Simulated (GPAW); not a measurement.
BAs (honeycomb bilayer), treated twice.

The cell holds 4 atoms: 2 B and 2 As. Cell: a = 3.345 Å, b = 3.345 Å, c = 14.600 Å, α = 90.0°, β = 90.0°, γ = 120.0°. It derives from BAs. Vacuum lies along c.

```xyz
4
Lattice="3.3453 0.0000 0.0000 -1.6727 2.8972 0.0000 0.0000 0.0000 14.6000" Properties=species:S:1:pos:R:3
B     0.0000    1.9314    5.1639
As    1.6727    0.9657    5.1716
B     0.0000    1.9314    9.4361
As    1.6727    0.9657    9.4284
```

The structure was relaxed with LDA. The runs that relaxed it are not among those shown.

The first (GPAW, one-shot HSE06 on LDA, PAW, 12×12×1 mesh, static) moved the gap on the mesh from 0.17 eV to 0.46 eV.

Question: What gap does the second give (GPAW, G0W0 on LDA, extrapolated in the cutoff, PAW, 12×12×1 mesh, screening to 80 eV, full frequency, Hilbert transform)?

0.59 eV, that is +0.13 eV from the first. The hybrid holds a fixed share of exchange, while G0W0 computes the screening of this system.

These stock PAW sets were not made for GW; the filled d or f shell of As lies in the frozen core, which bears on start and correction.

In the G0W0, extrapolated in the cutoff run levels were corrected at 2 k points alone, so a gap called «on the mesh» is the least over those, and an edge elsewhere would be missed.

Wall times in the study that this comes from, which may hold more runs than are used here (GPAW, BAs, 4 atoms, k-mesh 12×12×1, cutoff 600 eV), all on 8 MPI ranks of Arm Neoverse V1, shared host:

| run | level | bands | screening cutoff | frequencies | wall time |
| --- | --- | --- | --- | --- | --- |
| SCF | LDA | – | – | – | 24 s |
| states at fixed density | LDA | 239 | – | – | 3.4 min |
| hybrid levels | HSE06 on LDA | – | – | – | 8.2 s |
| G0W0 | LDA | – | 80 eV | full frequency | 21 min |

Each time is that of one step. Some steps read the files of earlier runs, which need not all be listed here.

[Paths, hosts, dates, memory and timing lines, banners, echoed tables and standing remarks are left out of the program output.]

[Logs are printed without paths, hosts, clocks, repeated set-up lines and the standing remarks that a program may print on its own settings, such as how far it seeks lower states.]

[Runs of the session that timed out or met a known fault of the program may be left out.]

[Hosts, paths, dates, database ids (printed as entryN), source tags and the programs' standing remarks are cut or masked in the printed files.]
